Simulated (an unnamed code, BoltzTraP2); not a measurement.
# Strain and the band edges of Na3TeBr (invented, antiperovskite type)

What does a small strain do to the gap and valleys of Na3TeBr (invented, antiperovskite type)? The cell was relaxed beforehand at this level; its volume lies 26.6 % under that of the starting entry.

Main program and level: unnamed code; DFT PBE, scalar-relativistic, plane waves, PAW.

## (1) Set-up

It takes space group Pm-3m (No. 221, cubic). The conventional cell has a = 5.829 Å, b = 5.829 Å, c = 5.829 Å, α = 90.00°, β = 90.00°, γ = 90.00°. Br has 12 Na at 4.12 Å nearest. Te has 6 Na at 2.91 Å nearest. Na has 2 Te at 2.91 Å nearest. Farther neighbours and most contacts between anions are not listed.

Coordinates:

```cif
data_structure
_symmetry_space_group_name_H-M 'Pm-3m'
_symmetry_Int_Tables_number 221
_cell_length_a 5.8290
_cell_length_b 5.8290
_cell_length_c 5.8290
_cell_angle_alpha 90.000
_cell_angle_beta 90.000
_cell_angle_gamma 90.000
_cell_volume 198.06
loop_
_atom_site_label
_atom_site_type_symbol
_atom_site_symmetry_multiplicity
_atom_site_Wyckoff_symbol
_atom_site_fract_x
_atom_site_fract_y
_atom_site_fract_z
_atom_site_occupancy
Br1 Br 1 a 0.00000 0.00000 0.00000 1
Te1 Te 1 b 0.50000 0.50000 0.50000 1
Na1 Na 3 c 0.50000 0.50000 0.00000 1
```

## (2) Tight relaxation

The runs that follow take small differences, which need a base closer to rest than an ordinary relaxation gives.

input.yaml

```yaml
crystal:
  lattice:
    - [5.8290243244, 0.0, 0.0]
    - [0.0, 5.8290243244, 0.0]
    - [0.0, 0.0, 5.8290243244]
  atoms:
    - { symbol: Br, position: [0.0, 0.0, 0.0] }
    - { symbol: Te, position: [0.5, 0.5, 0.5] }
    - { symbol: Na, position: [0.5, 0.5, 0.0] }
    - { symbol: Na, position: [0.5, 0.0, 0.5] }
    - { symbol: Na, position: [0.0, 0.5, 0.5] }
kpoints:
  mp_grid: { grid: [6, 6, 6] }
hamiltonian:
  xc: pbe
scf:
  occupations: { method: fixed }
output:
  forces: true
  stress: true
  eigenvalues: true
relax:
  adjacent_minimum: "off"
  f_tol: 0.001
  max_steps: 60
  cell: { stress_tol: 0.01 }
```

Run with:

```
$ dft run input.yaml --threads 4 --pin off --max-ram 9216MiB --backend cpu --events-out ev --progress --plain --runs-dir out
```

Numbers of over 12 decimals in the logs are rounded to 6 here.

What it wrote:

```text
Engine: dft, x86_64-unknown-linux-gnu
Pseudopotentials: kind: paw
Pseudopotential: Br, paw, valence charge 7, recommended cutoff 420 eV (normal), Br.paw
Pseudopotential: Te, paw, valence charge 16, recommended cutoff 420 eV (normal), Te.paw
Pseudopotential: Na, paw, valence charge 9, recommended cutoff 420 eV (normal), Na.paw
Functional definition: PBE
  parameter kappa = 0.804
[...]
F+E_penalty+E_count = -14227.21958583 eV   max|allowed force component| = 1.891e-29 eV/Å   (the final SCF, on the basis selected at the relaxed cell)
  cell:  # Å, volume = 197.9963 Å³
    - [5.828440, 0, 0.0]
    - [0, 5.828440, 0.0]
    - [0.0, 0.0, 5.828440]
  atoms:
    - { symbol: Br, position: [0, 0, 0] }
    - { symbol: Te, position: [0.5, 0.5, 0.5] }
    - { symbol: Na, position: [0.5, 0.5, 0] }
    - { symbol: Na, position: [0.5, 0, 0.5] }
    - { symbol: Na, position: [0, 0.5, 0.5] }
[key lines of the parts left out:]
SCF converged after 10 iterations
Free energy (F): -14227.219586 eV
Fermi energy:    0.511096 eV
P = ⅓ Tr σ = -0.0077 GPa (-0.077 kbar)
```

The job ended after 2.3 s (4 threads of AMD EPYC 9R45, shared host; peak memory 0.61 GiB).

Little changed from the start: no atom moved by 0.005 Å and no cell edge by 0.1 %.

This step gave:

- free energy: -14227.2196 eV
- pressure: -0.007695 GPa
- energy per atom: -2845.4439 eV
- volume per atom: 39.60 Å³
- VBM k: 0, 0, 0
- CBM k: 0, 0, 0
- gap on the ground-state mesh: 2.416 eV
- direct gap on the ground-state mesh: 2.416 eV

## (3) Effective masses

The curvature is taken from levels at small steps around each extremum, in 13 directions and at two step lengths.

input.yaml

```yaml
crystal:
  lattice:
    - [5.8284402674, 0.0, 0.0]
    - [0.0, 5.8284402674, 0.0]
    - [0.0, 0.0, 5.8284402674]
  atoms:
    - { symbol: Br, position: [0.0, 0.0, 0.0] }
    - { symbol: Te, position: [0.5, 0.5, 0.5] }
    - { symbol: Na, position: [0.5, 0.5, 0.0] }
    - { symbol: Na, position: [0.5, 0.0, 0.5] }
    - { symbol: Na, position: [0.0, 0.5, 0.5] }
kpoints:
  mp_grid: { grid: [6, 6, 6] }
hamiltonian:
  xc: pbe
scf:
  occupations: { method: gaussian, width: 0.01 }
  n_extra_bands: 11
output:
  eigenvalues: true
  eigenstates:
    kpoints:
      - [0.0, 0.0, 0.0]
      - [0.007421001, 0.0, 0.0]
      - [0.0, 0.007421001, 0.0]
      - [0.0, 0.0, 0.007421001]
      - [0.00524744, 0.00524744, 0.0]
      - [0.00524744, -0.00524744, 0.0]
      - [0.00524744, 0.0, 0.00524744]
      - [0.00524744, 0.0, -0.00524744]
      [... 98 more points cut here ...]
checkpoint:
  read: start.run
  write: ck
  compress: false
  write_wavefunctions: false
  write_every: 100000
```

What it wrote:

```text
Warning: checkpoint.read: basis.xc_grid differs: saved 2, current 1 (points along each axis for each point of the dense box; where the key is left out runs that use forces, runs that use the stress, dielectric runs by a finite field, finite-displacement phonons, runs of phonons.displacement_patterns under a GGA or a meta-GGA, phonons by method: dfpt, dielectric runs by the response, runs on support functions, runs on [...]
[...]
--- Band table (eV; the first three rows and the last of 20) ---
  k-point 0: bands = [... 21 lower, -0.2153, 0.5109, 0.5109, 0.5109, 2.9269, 5.0067, 5.0067, 7.6246, ... 7 higher]
  k-point 1: bands = [... 21 lower, -0.1766, 0.2939, 0.4718, 0.4718, 3.2689, 5.1258, 5.2388, 7.2726, ... 7 higher]
  k-point 2: bands = [... 21 lower, -0.0786, -0.0658, 0.3727, 0.3727, 4.0049, 5.4720, 5.4838, 6.8842, ... 7 higher]
  k-point 19: bands = [... 21 lower, -0.1936, -0.1909, -0.1909, -0.1909, 5.5560, 5.5560, 5.5560, 6.9540, ... 7 higher]
[key lines of the parts left out:]
SCF converged after 3 iterations
Free energy (F): -14227.219708 eV
Fermi energy:    1.718895 eV
```

The job ended after 3 s (4 threads; peak memory 0.72 GiB).

Numbers from this step:

```yaml
free_energy: -14227.2197 eV
gap: 2.416 eV
least_direct_gap_at_the_extrema: 2.416 eV
```

Principal masses from central differences at 0.008 and 0.03 1/Å; none where several bands meet, where no mass tensor could be fitted or where the gap at the point is too small for a parabola. Band extrema:

```csv
band,point,k1,k2,k3,valleys in the zone,degeneracy,E - E_VBM (eV),direct gap there (eV),m1 (m_e),m2 (m_e),m3 (m_e),DOS mass of one valley (m_e),conductivity mass (m_e),non-parabolicity (1/eV)
conduction,Γ,0,0,0,1,1,2.416,2.416,0.319,0.319,0.319,0.319,0.319,-
valence,Γ,0,0,0,1,3,0,2.416,-,-,-,-,-,-
```

The refined gap is 2.416 eV, within a few meV of the value on the ground-state mesh. The valence top is threefold here, which spin–orbit coupling would split.

## (4) Strained cell: uniform, +0.5 %

Uniform scaling of the cell gives the volume potentials and the stiffness against it.

The cell differs from the one that the last finished run ended in (a 5.828 → 5.858 Å, b 5.828 → 5.858 Å, c 5.828 → 5.858 Å).

input.yaml

```yaml
crystal:
  lattice:
    - [5.8575824688, 0.0, 0.0]
    - [0.0, 5.8575824688, 0.0]
    - [0.0, 0.0, 5.8575824688]
  atoms:
    - { symbol: Br, position: [0.0, 0.0, 0.0] }
    - { symbol: Te, position: [0.5, 0.5, 0.5] }
    - { symbol: Na, position: [0.5, 0.5, 0.0] }
    - { symbol: Na, position: [0.5, 0.0, 0.5] }
    - { symbol: Na, position: [0.0, 0.5, 0.5] }
kpoints:
  mp_grid: { grid: [4, 4, 4] }
hamiltonian:
  xc: pbe
scf:
  occupations: { method: gaussian, width: 0.01 }
  n_extra_bands: 9
output:
  forces: true
  stress: true
  eigenvalues: true
  eigenstates: { kpoints: [[0.0, 0.0, 0.0], [0.0, 0.0, 0.0]] }
  write_potential: true
  volumetric_format: npy
```

What it wrote:

```text
[...]
Crystal: 5 atoms, lattice volume = 200.981 Å³
Basis set: ecut = 420 eV, 3887 PW (Γ), exchange–correlation on 80×80×80 points (8 copies of the dense FFT grid, shifted against one another)
Bands: 34, of which v1, the nominal top of the filled ones, is band 25 counted from 1 (24 counted from 0)
Symmetry: 48 space group operations
[...]
k-points: 10 of 64
[...]
k-point 0: bands = [... 21 lower, -0.2725, 0.4323, 0.4323, 0.4323, 2.8299, 4.9063, 4.9063, 7.5285, ... 5 higher]
  k-point 1: bands = [... 21 lower, -0.1906, 0.0383, 0.3503, 0.3503, 3.5059, 5.1677, 5.3142, 6.9471, ... 5 higher]
  k-point 2: bands = [... 21 lower, -0.0661, -0.0661, 0.2251, 0.2251, 4.4844, 5.0746, 5.7308, 6.3149, ... 5 higher]
  k-point 9: bands = [... 21 lower, -0.2588, -0.2450, -0.2450, -0.2450, 5.4513, 5.4513, 5.4513, 6.8215, ... 5 higher]
[key lines of the parts left out:]
SCF converged after 7 iterations
Free energy (F): -14227.217273 eV
Fermi energy:    1.631127 eV
P = ⅓ Tr σ = -0.1920 GPa (-1.920 kbar)
```

Wall time 0.75 s (4 threads); peak memory 0.56 GiB.

From the run's Fermi level; bands 1 to 25 are filled. Levels at the listed points:

```csv
k1,k2,k3,band 23 (eV),band 24 (eV),band 25 (eV),band 26 (eV),band 27 (eV),band 28 (eV)
0,0,0,-1.199,-1.199,-1.199,1.199,3.275,3.275
0,0,0,-1.199,-1.199,-1.199,1.199,3.275,3.275
```

The pressure is -0.19 GPa.

The run ends at a pressure of -0.19 GPa.

## (5) Strained cell: uniform, -0.5 %

The opposite sign, so that central differences cancel the even orders.

The cell differs from the one that the last finished run ended in (a 5.858 → 5.799 Å, b 5.858 → 5.799 Å, c 5.858 → 5.799 Å).

input.yaml: that of step 4 with these lines changed.

```diff
@@ -2,5 +2,5 @@
   lattice:
-    - [5.8575824688, 0.0, 0.0]
-    - [0.0, 5.8575824688, 0.0]
-    - [0.0, 0.0, 5.8575824688]
+    - [5.7992980661, 0.0, 0.0]
+    - [0.0, 5.7992980661, 0.0]
+    - [0.0, 0.0, 5.7992980661]
   atoms:
```

What it wrote:

```text
[...]
Crystal: 5 atoms, lattice volume = 195.041 Å³
Basis set: ecut = 420 eV, 3791 PW (Γ), exchange–correlation on 80×80×80 points (8 copies of the dense FFT grid, shifted against one another)
Bands: 34, of which v1, the nominal top of the filled ones, is band 25 counted from 1 (24 counted from 0)
Symmetry: 48 space group operations
[...]
k-points: 10 of 64
[...]
k-point 0: bands = [... 21 lower, -0.1564, 0.5928, 0.5928, 0.5928, 3.0258, 5.1087, 5.1087, 7.7229, ... 5 higher]
  k-point 1: bands = [... 21 lower, -0.0720, 0.1781, 0.5070, 0.5070, 3.7241, 5.3790, 5.5378, 7.1579, ... 5 higher]
  k-point 2: bands = [... 21 lower, 0.0542, 0.0542, 0.3786, 0.3786, 4.7436, 5.2988, 5.9878, 6.4911, ... 5 higher]
  k-point 9: bands = [... 21 lower, -0.1358, -0.1250, -0.1250, -0.1250, 5.6626, 5.6626, 5.6626, 7.0887, ... 5 higher]
[key lines of the parts left out:]
SCF converged after 6 iterations
Free energy (F): -14227.217471 eV
Fermi energy:    1.809317 eV
P = ⅓ Tr σ = 0.1912 GPa (1.912 kbar)
```

Elapsed: 0.69 s, on 4 threads; peak memory 0.54 GiB.

From the run's Fermi level; bands 1 to 25 are filled. Levels at the listed points:

```csv
k1,k2,k3,band 23 (eV),band 24 (eV),band 25 (eV),band 26 (eV),band 27 (eV),band 28 (eV)
0,0,0,-1.216,-1.216,-1.216,1.216,3.299,3.299
0,0,0,-1.216,-1.216,-1.216,1.216,3.299,3.299
```

The pressure is 0.19 GPa.

The run ends at a pressure of 0.19 GPa.

## (6) Strained cell: along z, +0.5 %

A stretch along z lowers the symmetry: it can split degenerate edges and shift valleys on the z axis against those on x and y.

The cell differs from the one that the last finished run ended in (a 5.799 → 5.828 Å, b 5.799 → 5.828 Å, c 5.799 → 5.858 Å).

input.yaml: that of step 5 with these lines changed.

```diff
@@ -2,5 +2,5 @@
   lattice:
-    - [5.7992980661, 0.0, 0.0]
-    - [0.0, 5.7992980661, 0.0]
-    - [0.0, 0.0, 5.7992980661]
+    - [5.8284402674, 0.0, 0.0]
+    - [0.0, 5.8284402674, 0.0]
+    - [0.0, 0.0, 5.8575824688]
   atoms:
```

What it wrote:

```text
[...]
Crystal: 5 atoms, lattice volume = 198.986 Å³
Basis set: ecut = 420 eV, 3887 PW (Γ), exchange–correlation on 80×80×80 points (8 copies of the dense FFT grid, shifted against one another)
Bands: 34, of which v1, the nominal top of the filled ones, is band 25 counted from 1 (24 counted from 0)
Symmetry: 16 space group operations
[...]
k-points: 18 of 64
[...]
k-point 0: bands = [... 21 lower, -0.2317, 0.4847, 0.4847, 0.4854, 2.8941, 4.9569, 4.9891, 7.5858, ... 5 higher]
  k-point 1: bands = [... 21 lower, -0.1498, 0.0875, 0.4015, 0.4015, 3.5756, 5.2516, 5.3696, 7.0239, ... 5 higher]
  k-point 2: bands = [... 21 lower, -0.0259, -0.0259, 0.2758, 0.2758, 4.5626, 5.1441, 5.8241, 6.3823, ... 5 higher]
  k-point 17: bands = [... 21 lower, -0.2102, -0.2102, -0.2077, -0.2072, 5.5036, 5.5291, 5.5291, 6.8928, ... 5 higher]
[key lines of the parts left out:]
SCF converged after 6 iterations
Free energy (F): -14227.218593 eV
Fermi energy:    1.689722 eV
P = ⅓ Tr σ = -0.0692 GPa (-0.692 kbar)
```

Elapsed: 0.96 s, on 4 threads; peak memory 0.59 GiB.

From the run's Fermi level; bands 1 to 25 are filled. Levels at the listed points:

```csv
k1,k2,k3,band 23 (eV),band 24 (eV),band 25 (eV),band 26 (eV),band 27 (eV),band 28 (eV)
0,0,0,-1.205,-1.205,-1.204,1.204,3.267,3.299
0,0,0,-1.205,-1.205,-1.204,1.204,3.267,3.299
```

At this level the gap is 2.41 eV on the k-mesh of the self-consistent run, which can miss the band edges.

## (7) Strained cell: along z, -0.5 %

The same strain reversed: the difference of the two runs gives the linear term.

The cell differs from the one that the last finished run ended in (c 5.858 → 5.799 Å).

input.yaml: that of step 6 with these lines changed.

```diff
@@ -4,3 +4,3 @@
     - [0.0, 5.8284402674, 0.0]
-    - [0.0, 0.0, 5.8575824688]
+    - [0.0, 0.0, 5.7992980661]
   atoms:
```

What it wrote:

```text
[...]
Crystal: 5 atoms, lattice volume = 197.006 Å³
Basis set: ecut = 420 eV, 3887 PW (Γ), exchange–correlation on 80×80×80 points (8 copies of the dense FFT grid, shifted against one another)
Bands: 34, of which v1, the nominal top of the filled ones, is band 25 counted from 1 (24 counted from 0)
Symmetry: 16 space group operations
[...]
k-points: 18 of 64
[...]
k-point 0: bands = [... 21 lower, -0.1902, 0.5382, 0.5386, 0.5386, 2.9597, 5.0244, 5.0573, 7.6434, ... 5 higher]
  k-point 1: bands = [... 21 lower, -0.1142, 0.1273, 0.4539, 0.4539, 3.6523, 5.2938, 5.4811, 7.0797, ... 5 higher]
  k-point 2: bands = [... 21 lower, 0.0127, 0.0127, 0.3261, 0.3261, 4.6632, 5.2271, 5.8926, 6.4224, ... 5 higher]
  k-point 17: bands = [... 21 lower, -0.1718, -0.1718, -0.1666, -0.1666, 5.5827, 5.5827, 5.6086, 6.9905, ... 5 higher]
[key lines of the parts left out:]
SCF converged after 7 iterations
Free energy (F): -14227.218659 eV
Fermi energy:    1.749139 eV
P = ⅓ Tr σ = 0.0584 GPa (0.584 kbar)
```

The job ended after 0.96 s (4 threads; peak memory 0.59 GiB).

From the run's Fermi level; bands 1 to 25 are filled. Levels at the listed points:

```csv
k1,k2,k3,band 23 (eV),band 24 (eV),band 25 (eV),band 26 (eV),band 27 (eV),band 28 (eV)
0,0,0,-1.211,-1.211,-1.211,1.21,3.275,3.308
0,0,0,-1.211,-1.211,-1.211,1.21,3.275,3.308
```

The run ends at a pressure of 0.06 GPa.

(Continued in part 2 of 2.)

[Launcher and loader lines and one remark on files are left out of these logs.]

[Logs are printed without paths, hosts, clocks, repeated set-up lines and the standing remarks that a program may print on its own settings, such as how far it seeks lower states.]

[Hosts, paths, dates, database ids (printed as entryN), source tags and the programs' standing remarks are cut or masked in the printed files.]
